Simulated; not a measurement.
## AgCl(001) slab, 2 layers: following an unstable mode

Aim: this structure of AgCl(001) slab, 2 layers is to be tested for unstable modes, and one is followed downhill.

Method: DFT LDA, scalar-relativistic, plane waves, PAW; PAW set soft_1.

### Step 1. The structure

The cell holds 4 atoms: 2 Ag and 2 Cl. Its edges and angles: a = 3.502 Å, b = 3.502 Å, c = 31.139 Å, α = 90.0°, β = 90.0°, γ = 90.0°. Vacuum lies along c.

### Step 2. Phonons on a q mesh

The cell comes from relaxations at this level that are not shown. Stability and thermal properties need the whole zone. Linear response on a 4×4×1 q mesh gives force constants as far as a supercell of that size would.

input.yaml

```yaml
crystal:
  lattice:
    - [2.4765125079, 2.4765125079, 0.0]
    - [-2.4765125079, 2.4765125079, 0.0]
    - [0.0, 0.0, 31.138867113]
  atoms:
    - { symbol: Ag, position: [0.0, 0.0, 0.22859081] }
    - { symbol: Ag, position: [0.5, 0.5, 0.2780107932] }
    - { symbol: Cl, position: [0.5, 0.5, 0.1943477876] }
    - { symbol: Cl, position: [0.0, 0.0, 0.3122538156] }
  periodic: [true, true, false]
kpoints:
  mp_grid: { grid: [8, 8, 1] }
hamiltonian:
  xc: lda
  pseudopotentials: { kind: paw, paw: { folder: soft_1 }, xc_functional: pbe }
scf:
  occupations: { method: fixed }
output:
  eigenvalues: true
phonons:
  method: dfpt
  dielectric: false
  qmesh: [4, 4, 1]
  temperatures: { t_max: 1000, t_step: 50 }
  qpath:
    path: [[0.0, 0.0, 0.0], [0.0, 0.5, 0.0], [0.5, 0.5, 0.0], [0.0, 0.0, 0.0]]
    npoints: 10
```

The run is started by

```bash
> dft run input.yaml --threads 8 --pin off --max-ram 16384MiB --backend cpu --events-out ev --progress --plain --runs-dir out
```

Numbers of over 12 decimals in the logs are rounded to 6 here.

Output:

```text
Warning: crystal.symmetry: narrowed to the stabiliser of the run's FFT grids — unitary ops 16 → 8. A phonons.method: dfpt run fills in the rows of the dynamical matrix that it does not solve by its symmetry operations, which is exact only for operations that map its FFT grids onto themselves: filled in by any other, the frequencies could depend on the order in which like atoms are typed, or, by more than the grids' own error, on where the crystal sits among the grids' points. Excluded: 8 operations. The run can therefore solve more perturbations, solve them on more k-points, or both, and cost more. [rest of the remark cut]
Engine: dft, aarch64-unknown-linux-gnu
Pseudopotentials: kind: paw
Pseudopotential: Ag, paw, valence charge 19, recommended cutoff 420 eV (normal), soft_1/Ag.paw
Pseudopotential: Cl, paw, valence charge 7, recommended cutoff 420 eV (normal), soft_1/Cl.paw
Functional definition: SPW92
  exchange = slater_x
  correlation = pw_c
Crystal: 4 atoms, lattice volume = 381.956 Å³
Basis set: ecut = 420 eV, 7429 PW (Γ), exchange–correlation on 48×48×432 points (8 copies of the dense FFT grid, shifted against one another)
Bands: 32, of which v1, the nominal top of the filled ones, is band 26 counted from 1 (25 counted from 0)
Symmetry: 16 space group operations
k-points: 15 of 64 (irreducible under 8 space group operations)
Non-local potential: Ag, projectors of the file, l = 0: 3, l = 1: 2, l = 2: 2, l = 3: 1
Non-local potential: Cl, projectors of the file, l = 0: 2, l = 1: 2, l = 2: 1
PAW form: soft (Blöchl's): semilocal exchange-correlation on the pseudo side does not see the compensation charge
PAW frozen core: Ag, regenerated for the run's functional, and the local potential with it (the file was generated under x = pbe(κ = 0.804, μ = 0.219515), c = pbe(β = 0.066725))
PAW frozen core: Cl, regenerated for the run's functional, and the local potential with it (the file was generated under x = pbe(κ = 0.804, μ = 0.219515), c = pbe(β = 0.066725))
PAW one-centre angular grid: Ag, 590 points (default); XC on 64 Gauss nodes
PAW one-centre angular grid: Cl, 110 points (default); XC on 64 Gauss nodes
Initial density: superposition of atomic densities (neutral atoms: chi_scale 0, normalization atom)
Initial wavefunctions: pseudopotential atomic-orbital guess
Functional: x = slater, c = lda
SCF iter   1: F=—  HF=-17006.233949 eV  |F-HF|=—  |Δ(HF+E_count)|=         —  Δρ=1.84e-2  dr2=2.29e0  ethr=3.10e-3  ⟨swp⟩=7.3  Hψ=2605  notcnv=0  defer=60
preconditioner: auto → Resta (q_TF=auto, 1.957 Å⁻¹)  ε∞=2.3  [insulator: Δε(μ)=0.967 eV  Ē_g=10.015 eV  n_scr=46 (ndim 8)  ℏωp=11.4 eV  f_vac=0.776  ε∞_Penn≈2.3  vacuum switching on, ρ_ref=7.3e-3 e/Å³]
SCF iter   2: F=—  HF=-17005.666314 eV  |F-HF|=—  |Δ(HF+E_count)|=   5.68e-1  Δρ=8.76e-3  dr2=2.17e-1  ethr=3.10e-3  ⟨swp⟩=4.7  Hψ=1304  notcnv=0  defer=59
SCF iter   3: F=—  HF=-17005.601271 eV  |F-HF|=—  |Δ(HF+E_count)|=   6.50e-2  Δρ=2.70e-3  dr2=2.36e-2  ethr=4.17e-4  ⟨swp⟩=4.3  Hψ=1189  notcnv=0  defer=60
SCF iter   4: F=—  HF=-17005.591809 eV  |F-HF|=—  |Δ(HF+E_count)|=   9.46e-3  Δρ=6.46e-4  dr2=1.06e-3  ethr=4.55e-5  ⟨swp⟩=3.1  Hψ=807  notcnv=0  defer=60
SCF iter   5: F=—  HF=-17005.591537 eV  |F-HF|=—  |Δ(HF+E_count)|=   2.73e-4  Δρ=1.28e-4  dr2=1.03e-4  ethr=2.03e-6  ⟨swp⟩=3.4  Hψ=1144  notcnv=0  defer=60
SCF iter   6: F=—  HF=-17005.591518 eV  |F-HF|=—  |Δ(HF+E_count)|=   1.91e-5  Δρ=4.94e-5  dr2=9.12e-6  ethr=1.98e-7  ⟨swp⟩=2.9  Hψ=917  notcnv=0  defer=60
SCF iter   7: F=—  HF=-17005.591514 eV  |F-HF|=—  |Δ(HF+E_count)|=   3.66e-6  Δρ=1.19e-5  dr2=6.58e-7  ethr=1.75e-8  ⟨swp⟩=3.5  Hψ=1029  notcnv=0  defer=60
SCF iter   8: F=—  HF=-17005.591635 eV  |F-HF|=—  |Δ(HF+E_count)|=   1.21e-4  Δρ=2.96e-6  dr2=4.57e-8  ethr=1.27e-9  ⟨swp⟩=3.1  Hψ=950  notcnv=0  defer=60
SCF iter   9: F=—  HF=-17005.591635 eV  |F-HF|=—  |Δ(HF+E_count)|=   3.69e-8  Δρ=1.05e-6  dr2=3.63e-9  ethr=8.80e-11  ⟨swp⟩=3.3  Hψ=1011  notcnv=0  defer=60
SCF iter  10: F=—  HF=-17005.591635 eV  |F-HF|=—  |Δ(HF+E_count)|=  4.84e-10  Δρ=2.44e-7  dr2=1.85e-10  ethr=6.98e-12  ⟨swp⟩=3.3  Hψ=999  notcnv=0  defer=60
SCF iter  11: F=-17005.591635 eV  HF=-17005.591635 eV  |F-HF|=1.46e-11  |Δ(HF+E_count)|=  1.16e-10  Δρ=1.76e-8  dr2=1.04e-12  ethr=1.00e-12  ⟨swp⟩=29.3  Hψ=5868  notcnv=0
SCF 1 converged in 11 iterations: F = -17005.591635 eV  dr2 = 1.04e-12
  greatest PAW one-centre occupation: 1.001 electrons in one spin orbital (limit 2), on the Ag atom at site 1 (counted from 0), in its partial waves of l = 0
NSCF: frozen V_eff on 15 k-points
NSCF: frozen V_eff on 21 k-points
DFPT response loops at q = (0, 0, 0) (fractional): preconditioner auto → none (the input reference at scf.mixing.eps_inf says where Resta's filter doesn't serve); β = 0.50; Broyden in place of MSR1
NSCF: frozen V_eff on 128 k-points
DFPT response loops at q = (0, 0.25, 0) (fractional): mixed as the last ones told, above
NSCF: frozen V_eff on 68 k-points
DFPT response loops at q = (0, -0.5, 0) (fractional): mixed as the last ones told, above
NSCF: frozen V_eff on 72 k-points
DFPT response loops at q = (0.25, 0.25, 0) (fractional): mixed as the last ones told, above
NSCF: frozen V_eff on 128 k-points
DFPT response loops at q = (0.25, -0.5, 0) (fractional): mixed as the last ones told, above
NSCF: frozen V_eff on 42 k-points
DFPT response loops at q = (-0.5, -0.5, 0) (fractional): mixed as the last ones told, above
SCF converged after 11 iterations
Free energy (F): -17005.591635 eV
Harris-Foulkes:  -17005.591635 eV  (|F-HF|=1.46e-11)
Internal energy: -17005.591635 eV  (E = F + TS)
E sigma→0 (E₀):  -17005.591635 eV
Fermi energy:    -6.833550 eV
--- Per-component energies (eV) ---
  E_band       = -1498.481042
  E_kinetic    = 1242.937304
  E_local      = -132190.629702  (includes V_loc(G=0)·N_el)
  E_nonlocal   = 147.529789
  E_hartree    = 65474.811828
  E_xc         = -526.121127
  E_vxc        = -630.894690  (∫ρ·V_xc dr)
  E_paw        = -8901.008094  (= ΣΔE_a)
  E_vpaw       = -1017.048426  (= ΣTr[D̂ρ^β])
  E_aug_tail   = 0.000938  (compensation charges beyond the density's cutoff)
  E_ewald      = 57745.056830
  E_core_change = 1.830600  (= ΣΔE_core)
  E_smearing   = -0.000000  (= −TS)
  E_closure    = 0.000000  (closes the sum)
  Σ components = -17005.591635   (vs F -17005.591635, Δ=0.00e0)
--- Band table (eV; the first three rows and the last of 15) ---
  k-point 0: bands = [... 22 lower, -8.5960, -7.2037, -7.0934, -7.0934, -5.4491, -3.1140, -0.5680 (-0.5682°), -0.3190 (-0.3241°), ... 2 higher]
  k-point 1: bands = [... 22 lower, -7.8390, -7.4785, -7.2616, -7.1401, -5.1216, -2.5100, -0.2752 (-0.2762°), -0.2239 (-0.2266°), ... 2 higher]
  k-point 2: bands = [... 22 lower, -8.1687, -7.4611, -7.2083, -7.1790, -4.4962, -1.2717, -0.5375 (-0.5375°), 0.2314 (0.2302°), ... 2 higher]
  k-point 14: bands = [... 22 lower, -7.2275, -7.2275, -7.1486, -7.1486, -3.4569, -3.4569, -1.1762, -1.1762, ... 2 higher]
  ° read free of the cell's end (the report's vacuum.weakly_bound_levels)
--- Phonons (Γ-DFPT): 8 representative perturbations + reference (Σ response iterations 38) ---
  ASR residual: 1.436e-5 → 0.000e0 eV/Å²; symmetrization residual: 6.591e-6 eV/Å²
  The last average, over the group as it would stand without the narrowing to the FFT grids, took up to 2.477e-6 eV/Å² of the zone centre's force constants
  ASR residual per site (eV/Å²): 1.18e-5 9.71e-6 1.35e-5 1.44e-5
  Γ frequencies (cm⁻¹): 0.00 0.00 0.00 39.77 39.77 82.06 90.79 90.79 134.94 134.94 194.85 209.60
--- Phonons (arbitrary-q DFPT): 6 irreducible q on the 4×4×1 mesh ---
  q = [0.0000, 0.0000, 0.0000] (star 1, of the zone-centre solve; hermiticity 2.83e-6, symmetrization 5.10e-12, taken by the last average 5.32e-7): -0.00 -0.00 0.00 39.77 39.77 82.06 90.79 90.79 134.94 134.94 194.85 209.60
  q = [0.0000, 0.2500, 0.0000] (star 4, 8 solved perturbations in 416 linear systems a pass and spin channel, the states on 64 of 64 k-point pairs; hermiticity 3.44e-6, symmetrization 4.62e-10, taken by the last average 9.10e-7): -21.21 -20.63 19.68 51.52 58.60 63.21 70.73 109.97 168.09 181.46 201.46 207.97
  q = [0.0000, -0.5000, 0.0000] (star 2, 8 solved perturbations in 236 linear systems a pass and spin channel, the states on 34 of 64 k-point pairs; hermiticity 1.01e-5, symmetrization 6.15e-9, taken by the last average 1.14e-6): -73.40 -73.40 45.60 45.60 52.35 52.35 74.49 74.49 198.02 198.02 212.21 212.21
  q = [0.2500, 0.2500, 0.0000] (star 4, 12 solved perturbations on 36 of 64 k-point pairs; hermiticity 5.35e-6, symmetrization 5.25e-10, taken by the last average 1.13e-6): 29.98 31.90 54.88 59.44 62.61 70.39 138.35 152.54 165.08 168.13 189.57 203.54
  q = [0.2500, -0.5000, 0.0000] (star 4, 8 solved perturbations in 416 linear systems a pass and spin channel, the states on 64 of 64 k-point pairs; hermiticity 5.07e-6, symmetrization 1.37e-8, taken by the last average 8.80e-7): 40.13 40.13 49.20 49.20 67.47 67.47 129.59 129.59 186.25 186.25 202.45 202.45
  q = [-0.5000, -0.5000, 0.0000] (star 1, 8 solved perturbations in 144 linear systems a pass and spin channel, the states on 21 of 64 k-point pairs; hermiticity 5.42e-6, symmetrization 2.28e-9, taken by the last average 2.42e-6): 35.04 35.04 56.69 56.69 64.22 64.22 170.70 170.70 175.47 175.47 195.61 195.61
  sum rule: each row above includes the acoustic sum rule's correction from the zone centre's row sums; it moved no ω² by more than (0.33 cm⁻¹)²
  mesh force constants: q→R imaginary residual 4.36e-18; ASR residual 1.436e-5 → 0.000e0 eV/Å²; symmetrization residual 8.882e-16 eV/Å²
  interpolated dispersion: 31 rows × 12 modes
  density of states and harmonic sums: on the 20×20×1 q-mesh, interpolated from the force constants of a 4×4×1 supercell (no non-analytic term)
  largest difference from the sums on the solved wave vectors: F 1.56e-1 eV, S 1.97e-4 and C_V 4.24e-5 eV/K
  zero-point energy: 0.077753 eV/cell   skipped modes (ω ≤ 0): 35, of them read as no rigid motion or as one in doubt: 32 (4.500e-1 modes/cell left out, lowest -73.40 cm⁻¹)   left out of the sums: 3.81e-2 of the cell's modes: C_V's classical limit lies that fraction below 3 k_B per atom; for a crystal, a wire or a layer, F and S can be off by more, and a phonons.interpolated_qmesh denser along its periods is the remedy for the sampling
```

It took 6.1 min on 8 threads of Arm Neoverse V1, shared host; peak memory 2.3 GiB.

Numbers from this step:

```
gap on the k-mesh                                       : 1.384 eV
sum-rule residual before enforcement                    : 1.44e-5 eV/Å²
lowest frequency on the path                            : -73.40 cm⁻¹
point group                                             : 4/mmm
highest frequency on the path or at a solved wavevector : 212.3 cm⁻¹
area per atom                                           : 3.067 Å²
highest optical mode at the zone centre (no LO-TO term) : 209.6 cm⁻¹
lowest optical zone-centre mode                         : 39.77 cm⁻¹
lowest mode on the q mesh (acoustic modes at Γ apart)   : -73.4 cm⁻¹
```

Frequencies (cm⁻¹) solved at each irreducible wavevector; negative means imaginary. Frequencies by wavevector, by row:

```csv
q in reciprocal lattice units,star,mode 1,mode 2,mode 3,mode 4,mode 10,mode 11,mode 12
0 0 0,1,0,0,0,39.8,134.9,194.8,209.6
0 0.25 0,4,-21.2,-20.6,19.7,51.5,181.5,201.5,208
0 -0.5 0,2,-73.4,-73.4,45.6,45.6,198,212.2,212.2
0.25 0.25 0,4,30,31.9,54.9,59.4,168.1,189.6,203.5
0.25 -0.5 0,4,40.1,40.1,49.2,49.2,186.2,202.4,202.4
-0.5 -0.5 0,1,35,35,56.7,56.7,175.5,195.6,195.6
```

Interpolated from a 4×4×1 q mesh, without the LO-TO term. The phonon branches at the labelled points (cm⁻¹):

```
  point  branch 1  branch 2  branch 3  branch 4  branch 9  branch 10  branch 11  branch 12
      Γ         0         0         0        40       135        135        195        210
halfway       -21       -21        20        52       168        182        202        208
      X       -73       -73        46        46       198        198        212        212
halfway        40        40        49        49       186        186        202        202
      M        35        35        57        57       176        176        196        196
halfway        30        32        55        59       165        168        190        204
      Γ         0         0         0        40       135        135        195        210
```

Symmetry leaves 6 wavevectors to solve. The lowest mode among them, the acoustic zeros apart, lies at q = (0, -0.5, 0) and is imaginary, 73.4i cm⁻¹, so the energy falls along it.

### Step 3. The mode frozen in, largest atomic shift 0 Å

The mode followed lies at q = (0, -0.5, 0) with frequency 73.4i cm⁻¹ and is 2-fold degenerate, the softest among the wavevectors solved. At small amplitude the distorted cell has space group no. 14 by a symmetry search on the positions. The undistorted cell that holds it gives the zero of energy on the same k mesh.

System of this step: AgCl(001) slab, 2 layers. The cell holds 8 atoms: 4 Ag and 4 Cl. Its edges and angles: a = 3.502 Å, b = 7.005 Å, c = 31.139 Å, α = 90.0°, β = 90.0°, γ = 90.0°. It derives from AgCl. Vacuum lies along c.

input.yaml

```yaml
crystal:
  lattice:
    - [2.4765125079, 2.4765125079, 0.0]
    - [-4.9530250158, 4.9530250158, 0.0]
    - [0.0, 0.0, 31.138867113]
  atoms:
    - { symbol: Ag, position: [0.0, 0.0, 0.22859081] }
    - { symbol: Ag, position: [0.0, 0.5, 0.22859081] }
    - { symbol: Ag, position: [0.5, 0.25, 0.2780107932] }
    - { symbol: Ag, position: [0.5, 0.75, 0.2780107932] }
    - { symbol: Cl, position: [0.5, 0.25, 0.1943477876] }
    - { symbol: Cl, position: [0.5, 0.75, 0.1943477876] }
    - { symbol: Cl, position: [0.0, 0.5, 0.3122538156] }
    - { symbol: Cl, position: [0.0, 0.0, 0.3122538156] }
  periodic: [true, true, false]
kpoints:
  mp_grid: { grid: [6, 4, 1] }
hamiltonian:
  xc: lda
  pseudopotentials: { kind: paw, paw: { folder: soft_1 }, xc_functional: pbe }
scf:
  occupations: { method: gaussian, width: 0.02 }
output:
  forces: true
  stress: true
  eigenvalues: true
```

Output:

```text
[...]
Crystal: 8 atoms, lattice volume = 763.913 Å³
Basis set: ecut = 420 eV, 14877 PW (Γ)
Bands: 63, of which v1, the nominal top of the filled ones, is band 52 counted from 1 (51 counted from 0)
Symmetry: 16 space group operations
[...]
k-points: 12 of 24
[...]
k-point 1: bands = [... 48 lower, -7.2611, -7.1395, -7.1032, -6.8329, -5.1212, -3.7816, -2.5096, -1.8086, ... 7 higher]
  k-point 2: bands = [... 48 lower, -7.2076, -7.2076, -7.1784, -7.1784, -4.4958, -4.4958, -1.2712, -1.2712, ... 7 higher]
  k-point 11: bands = [... 48 lower, -7.2016, -7.2016, -7.2016, -7.2016, -2.4372, -2.4372, -2.4372, -2.4372, ... 7 higher]
  ° read free of the cell's end (the report's vacuum.weakly_bound_levels)
[key lines of the parts left out:]
SCF converged after 9 iterations
Free energy (F): -34011.182199 eV
Fermi energy:    -6.140690 eV
P = ½ c Tr σ = 0.0041 N/m
```

Wall time 7.6 s (8 threads); peak memory 2.2 GiB; 57 s of CPU time.

This step gave:

```yaml
energy_from_the_undistorted_cell: 0 meV/atom
```

### Step 4. The mode frozen in, largest atomic shift 0.32 Å

The atoms are moved along the unstable eigenvector, the largest shift by 0.32 Å, with the cell fixed.

input.yaml

```yaml
crystal:
  lattice:
    - [2.4765125079, 2.4765125079, 0.0]
    - [-4.9530250158, 4.9530250158, 0.0]
    - [0.0, 0.0, 31.138867113]
  atoms:
    - { symbol: Ag, position: [0.0091161807, 0.0, 0.22859081] }
    - { symbol: Ag, position: [-0.0091161807, 0.5, 0.22859081] }
    - { symbol: Ag, position: [0.5091161807, 0.25, 0.2780107932] }
    - { symbol: Ag, position: [0.4908838193, 0.75, 0.2780107932] }
    - { symbol: Cl, position: [0.4086319293, 0.25, 0.1943477876] }
    - { symbol: Cl, position: [0.5913680707, 0.75, 0.1943477876] }
    - { symbol: Cl, position: [0.0913680707, 0.5, 0.3122538156] }
    - { symbol: Cl, position: [-0.0913680707, 0.0, 0.3122538156] }
  periodic: [true, true, false]
kpoints:
  mp_grid: { grid: [6, 4, 1] }
hamiltonian:
  xc: lda
  pseudopotentials: { kind: paw, paw: { folder: soft_1 }, xc_functional: pbe }
scf:
  occupations: { method: gaussian, width: 0.02 }
output:
  forces: true
  stress: true
  eigenvalues: true
  write_density: true
  write_potential: true
  elf: true
  volumetric_format: npy
```

Output:

```text
[...]
Crystal: 8 atoms, lattice volume = 763.913 Å³
Basis set: ecut = 420 eV, 14877 PW (Γ)
Bands: 63, of which v1, the nominal top of the filled ones, is band 52 counted from 1 (51 counted from 0)
Symmetry: 4 space group operations
[...]
k-points: 12 of 24
[...]
k-point 2: bands = [... 48 lower, -7.2550, -7.2550, -7.1942, -7.1942, -4.3736, -4.3736, -1.0915 (-1.0915°), -1.0915 (-1.0915°), ... 7 higher]
  k-point 11: bands = [... 48 lower, -7.2025, -7.2025, -7.1608, -7.1608, -2.6554, -2.6554, -2.4114, -2.4114, ... 7 higher]
  ° read free of the cell's end (the report's vacuum.weakly_bound_levels)
  °? not known for the slab's own: over its row's bound_up_to_ev there, or no deeper under its free states than its continued_xc_part_ev in size
[key lines of the parts left out:]
SCF converged after 8 iterations
Free energy (F): -34011.240293 eV
Fermi energy:    -6.070283 eV
P = ½ c Tr σ = 1.1334 N/m
```

Run time: 9.3 s. Hardware: 8 threads; peak memory 2.2 GiB; 70 s of CPU time.

A gap read on the k-mesh alone can miss the band edges.

Numbers from this step:

```
gap on the k-mesh                : 1.667 eV
energy from the undistorted cell : -7.262 meV/atom
```

The energy, extrapolated to zero smearing, is -7.26 meV/atom against the undistorted cell.

### Step 5. Energy along the mode, all amplitudes (two of the runs are shown above)

An imaginary frequency means negative curvature, so the energy should fall and then rise again as anharmonic terms take over.

This step gave:

* depth at the lowest point sampled: 7.262 meV/atom
* largest atomic shift at that point: 0.32 Å

Energy from the parent against largest atomic shift:

| largest atomic shift (Å) | energy from the parent (meV/atom) |
| --- | --- |
| 0.000 | 0 |
| 0.040 | -0.288 |
| 0.080 | -1.11 |
| 0.140 | -3.09 |
| 0.220 | -6.05 |
| 0.320 | -7.26 |
| 0.450 | 2.14 |
| 0.600 | 38.4 |

Displacement at unit largest shift by atom:

```
atom   x (Å)   y (Å)  z (Å)   size
 Ag1   0.071   0.071  0.000  0.100
 Ag2  -0.071  -0.071  0.000  0.100
 Ag3   0.071   0.071  0.000  0.100
 Ag4  -0.071  -0.071  0.000  0.100
 Cl5  -0.707  -0.707  0.000  1.000
 Cl6   0.707   0.707  0.000  1.000
 Cl7   0.707   0.707  0.000  1.000
 Cl8  -0.707  -0.707  0.000  1.000
```

The lowest of the steps tried is at 0.32 Å, 7.26 meV/atom below the parent; the bottom of the well need not coincide with a step.

[end of part 1 of 3]

[Logs are printed without paths, hosts, clocks, repeated set-up lines and the standing remarks that a program may print on its own settings, such as how far it seeks lower states.]

[Hosts, paths, dates, database ids (printed as entryN), source tags and the programs' standing remarks are cut or masked in the printed files.]
